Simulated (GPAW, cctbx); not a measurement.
# RbVF3: deformation density and structure factors from DFT

Question: by how much does bonding change the X-ray structure factors of RbVF3, and what does a routine refinement make of it?

The structure was built from the perovskite structure type, with a starting volume within about 10 % of a database entry's, and then relaxed; it need not be the stable form. All numbers below are calculated.

## 1. Find the equilibrium geometry

The density hangs on the geometry, so cell and atoms are relaxed first, with the symmetry held. The cutoff is set higher than for the density because stress converges slowly with plane waves.

Settings: GPAW 26.7.0, PBE, 900 eV, 3×3×3 k-points, Fermi–Dirac width 0.05 eV, spin-polarised, BFGS to 0.03 eV/Å.

```text
cell
1.0
     4.337398988    0.000000000    0.000000000
     0.000000000    4.337398988    0.000000000
     0.000000000    0.000000000    4.337398988
Rb V F
1 1 3
Direct
0.000000000 0.000000000 0.000000000
0.500000000 0.500000000 0.500000000
0.000000000 0.500000000 0.500000000
0.500000000 0.000000000 0.500000000
0.500000000 0.500000000 0.000000000
```

```console
$ OMP_NUM_THREADS=1 mpirun -n 4 gpaw python run.py > gpaw.log
```

```text
BFGS:    0      -27.888942        0.500388
BFGS:    1      -27.896936        0.477331
BFGS:    2      -27.940727        0.068885
BFGS:    3      -27.948319        0.007703
cell  4.2206 4.2206 4.2206  90.00 90.00 90.00
volume 75.184 A^3, largest force 0.000 eV/A, largest stress 0.08 GPa
```

After 3 steps the volume has changed by -7.9 % and the energy by -0.059 eV; the largest stress left is 0.08 GPa. It took 34 s on 4 cores of Arm Neoverse V1 (shared host), peak memory 1.1 GiB.

Relaxed structure: Pm-3m (no. 221), a = 4.2206 Å, b = 4.2206 Å, c = 4.2206 Å, α = 90.00°, β = 90.00°, γ = 90.00°.

```
atom  mult.    x    y    z
 Rb1      1    0    0    0
  V1      1  1/2  1/2  1/2
  F1      3    0  1/2  1/2
```

## 2. The all-electron density

X-rays see the whole electron density, so the PAW density is rebuilt with its core regions. Subtracting spherical free atoms from the same code cancels the cores and leaves the deformation density Δρ, the part due to bonding.

Settings: PBE, 550 eV, 5×5×5 k-points, Fermi–Dirac width 0.05 eV, spin-polarised; primitive cell of 5 atoms.

```console
$ OMP_NUM_THREADS=1 mpirun -n 4 gpaw python run.py > gpaw.log
```

```text
|iter:   1|       0s |  -28.003774 | -0.18 |       |  +2.0061|
|iter:   2|       0s |  -27.800081 | -1.86 | -1.05 |  +2.0558|
|iter:   3|       1s |  -27.538793 | -0.89 | -1.09 |  +2.6188|
...
|iter:   8|       5s |  -27.672619c| -6.00 | -3.62 |  +3.0003|
|iter:   9|       6s |  -27.672619c| -7.37 | -4.45c|  +3.0001|
|iter:  10|       6s |  -27.672619c| -7.51c| -4.90c|  +3.0000|
```

```text
grid (48, 48, 48)  electrons 87.000  moved by bonding 1.291 e
deformation density beyond 0.5 A of the nuclei: max 0.686, min -0.876 e/A^3
atom        x       y       z   Voronoi charge  moment
Rb1    0.0000  0.0000  0.0000      0.245       0.00
V 2    0.5000  0.5000  0.5000      0.057       2.57
F 3    0.0000  0.5000  0.5000     -0.101       0.02
F 4    0.5000  0.0000  0.5000     -0.101       0.02
F 5    0.5000  0.5000  0.0000     -0.101       0.02
mean inner potential of superposed free atoms 15.765 V
total magnetic moment 3.000 muB
```

Deformation density in a plane through the shortest contact of the V atom at the origin, in 0.01 e/Å³ (clipped at ±99); x from -1.6 to 3.7 Å, y from 2.4 down to -2.4 Å:

```text
 -2  -1   3  13   .   .  13   3  -1  -2  -2  -2  -2  -1   3  12
 -2  -1   3  13   .   .  13   3  -1  -2  -2  -2  -2  -1   4  12
 -2  -2   1   7  10   9   7   1  -2  -2  -2  -2  -2  -2   1   8
 -2  -3  -3   0   2   2   0  -3  -3  -2  -1  -1  -2  -3  -2   0
  2  -2  -3  -2 -16 -16  -2  -3  -2   2   4   4   2  -2  -3  -3
 11   2  -5  12   .   .  14  -6   2  11   .   .  11   1  -5  15
  6   4 -16 -84   .   . -90 -17   3   8   .   .   9   3 -18 -97
 11   2  -5  12   .   .  14  -6   2  11   .   .  11   1  -5  15
  2  -2  -3  -2 -16 -16  -2  -3  -2   2   4   4   2  -2  -3  -3
 -2  -3  -3   0   2   2   0  -3  -3  -2  -1  -1  -2  -3  -2   0
 -2  -2   1   7  10   9   7   1  -2  -2  -2  -2  -2  -2   1   8
 -2  -1   3  13   .   .  13   3  -1  -2  -2  -2  -2  -1   4  12
 -2  -1   3  13   .   .  13   3  -1  -2  -2  -2  -2  -1   3  12
```

Atoms in or within 0.15 Å of the plane: V (0.0, 0.0), F (2.1, 0.0), F (0.0, 2.1), F (0.0, -2.1) Å. Dots mark points within about 0.45 Å of a nucleus; large values next to them are atomic features.

F gains most (-0.10 e) and Rb loses most (+0.24 e), as electronegativity suggests. Such charges fall far short of formal ones, since overlapping free atoms already put density on their neighbours. Along the shortest contact from the V atom at the map's origin, V–F at 2.11 Å, Δρ is -0.05 e/Å³ at the midpoint and highest, +0.13, 1.47 Å from V (points within 0.5 Å of a nucleus left out): density leaves the middle of this contact. At the midpoints of other shortest contacts it is -0.01 (Rb–F, 2.98 Å) and -0.03 (F–F, 2.98 Å) e/Å³. Point values carry grid noise of about 0.01 e/Å³. The cell's moment is 3.00 μB; the largest inside an atomic sphere is 2.57 μB. The run needed 10 iterations, 13 s.

## 3. From the density to structure factors

The Fourier components of Δρ, added to those of the free atoms, give the static X-ray structure factors; the Mott–Bethe relation turns them into the Fourier components V of the potential that fast electrons feel.

```text
static structure factors of the conventional cell: F in electrons, V (Mott-Bethe) in volts
   h  k  l      d  |F| table  |F| free   |F| DFT   change   |V| free  |V| DFT  change %
   0  1  0  4.2206     5.267     5.304     4.980   -0.323     0.330    0.021    -93.5
   0  1  1  2.9844    41.669    41.670    41.559   -0.111     5.066    5.126      1.2
   1  1  1  2.4368    32.142    32.083    32.605    0.522     3.228    3.039     -5.9
   0  2  0  2.1103    61.778    61.598    62.170    0.572     6.896    6.741     -2.3
   0  2  1  1.8875     5.900     5.996     5.794   -0.201     0.216    0.173    -20.2
   1  2  1  1.7231    34.622    34.616    34.638    0.021     2.965    2.962     -0.1
   0  2  2  1.4922    50.662    50.599    50.739    0.140     4.941    4.922     -0.4
   1  2  2  1.4069     6.405     6.418     6.321   -0.097     0.171    0.159     -6.8
   0  3  0  1.4069     6.405     6.418     6.500    0.083     0.171    0.181      5.8
   0  3  1  1.3347    30.733    30.730    30.652   -0.078     2.201    2.210      0.4
   1  3  1  1.2726    21.954    21.933    21.953    0.020     1.882    1.880     -0.1
   2  2  2  1.2184    43.902    43.906    43.979    0.073     3.900    3.893     -0.2
   0  3  2  1.1706     6.752     6.711     6.712    0.001     0.143    0.143      0.1
   1  3  2  1.1280    28.090    28.080    28.114    0.034     1.778    1.775     -0.1
```

The largest X-ray change is +0.57 e on 020, 0.9 % of |F|. For electrons V goes as (Z − F)/g², so a change of F counts against Z − F, which is small at low angle and wherever the atoms' terms cancel: |V| of 010 moves by -93.5 % (0.33 to 0.02 V) against -6.1 % in |F|. These compare absolute values; so weak a component may also change sign. The tabulated Hartree–Fock atoms differ from the free DFT atoms by up to 0.18 e, so the choice of reference atom matters too.

## 4. What a spherical-atom refinement makes of it

Routine crystallography fits spherical atoms. To see the bias, intensities are simulated from tabulated atoms plus the DFT change ΔF, so that bonding alone can misfit (4944 reflections of the full sphere, merged to the counts below, to 0.4 Å, 1.5 % proportional noise plus counting noise, assumed isotropic U as listed, Δρ smeared by the mean U) and refined with cctbx over different ranges.

```csv
range,data,R1,GooF,U Rb1 (true 0.007),U V1 (true 0.0083),U F1 (true 0.0109),largest shift (Å),"Δρ max, min (e/Å³)"
all data,163,0.0058,2.04,0.0070,0.0083,0.0107,0.0000,"0.58, -0.61"
"low resolution, d > 0.84",26,0.0057,2.98,0.0069,0.0081,0.0108,0.0000,"0.13, -0.13"
"high order, d < 0.75",130,0.0057,1.66,0.0070,0.0083,0.0107,0.0000,"0.44, -0.57"
"occupancies free, d > 0.7",41,0.0041,2.55,0.0069,0.0085,0.0115,0.0000,"0.24, -0.26"
```

With all data GooF is 2.04, so the misfit of spherical atoms stands above the noise; the top residual peak lies 0.00 Å from V and 2.11 Å from F, on the atom. No U is off by more than 3 s.u. at low resolution. Symmetry fixes every coordinate, so the shifts are zero by construction. With Rb1 held at 1 and the scale free, the other occupancies refine to V1 1.006(0.003) and F1 1.020(0.007), within three s.u. of full.

## 5. Answer

Bonding moves 1.29 e in the primitive cell of RbVF3 and changes the structure factors of the conventional cell in the table above by at most 0.57 e (020, 0.9 %), and among reflections above 2 % of the strongest by up to 6.1 % (010). The shortest bond, V–F, has Δρ = -0.05 e/Å³ at its midpoint, a depletion. With all data GooF is 2.04, so the misfit of spherical atoms stands above the noise. Limits: static density, frozen cores, no spin–orbit coupling; a ferromagnetic start is the only order tried, and the real ground state may be antiferromagnetic or insulating; no Hubbard U on V.

[Outputs are excerpts: Python notices, other lines and further rows are left out; steps that failed or that the build refused (PBEsol, TPSS) are not shown.]

[Logs are printed without paths, hosts, clocks, repeated set-up lines and the standing remarks that a program may print on its own settings, such as how far it seeks lower states.]
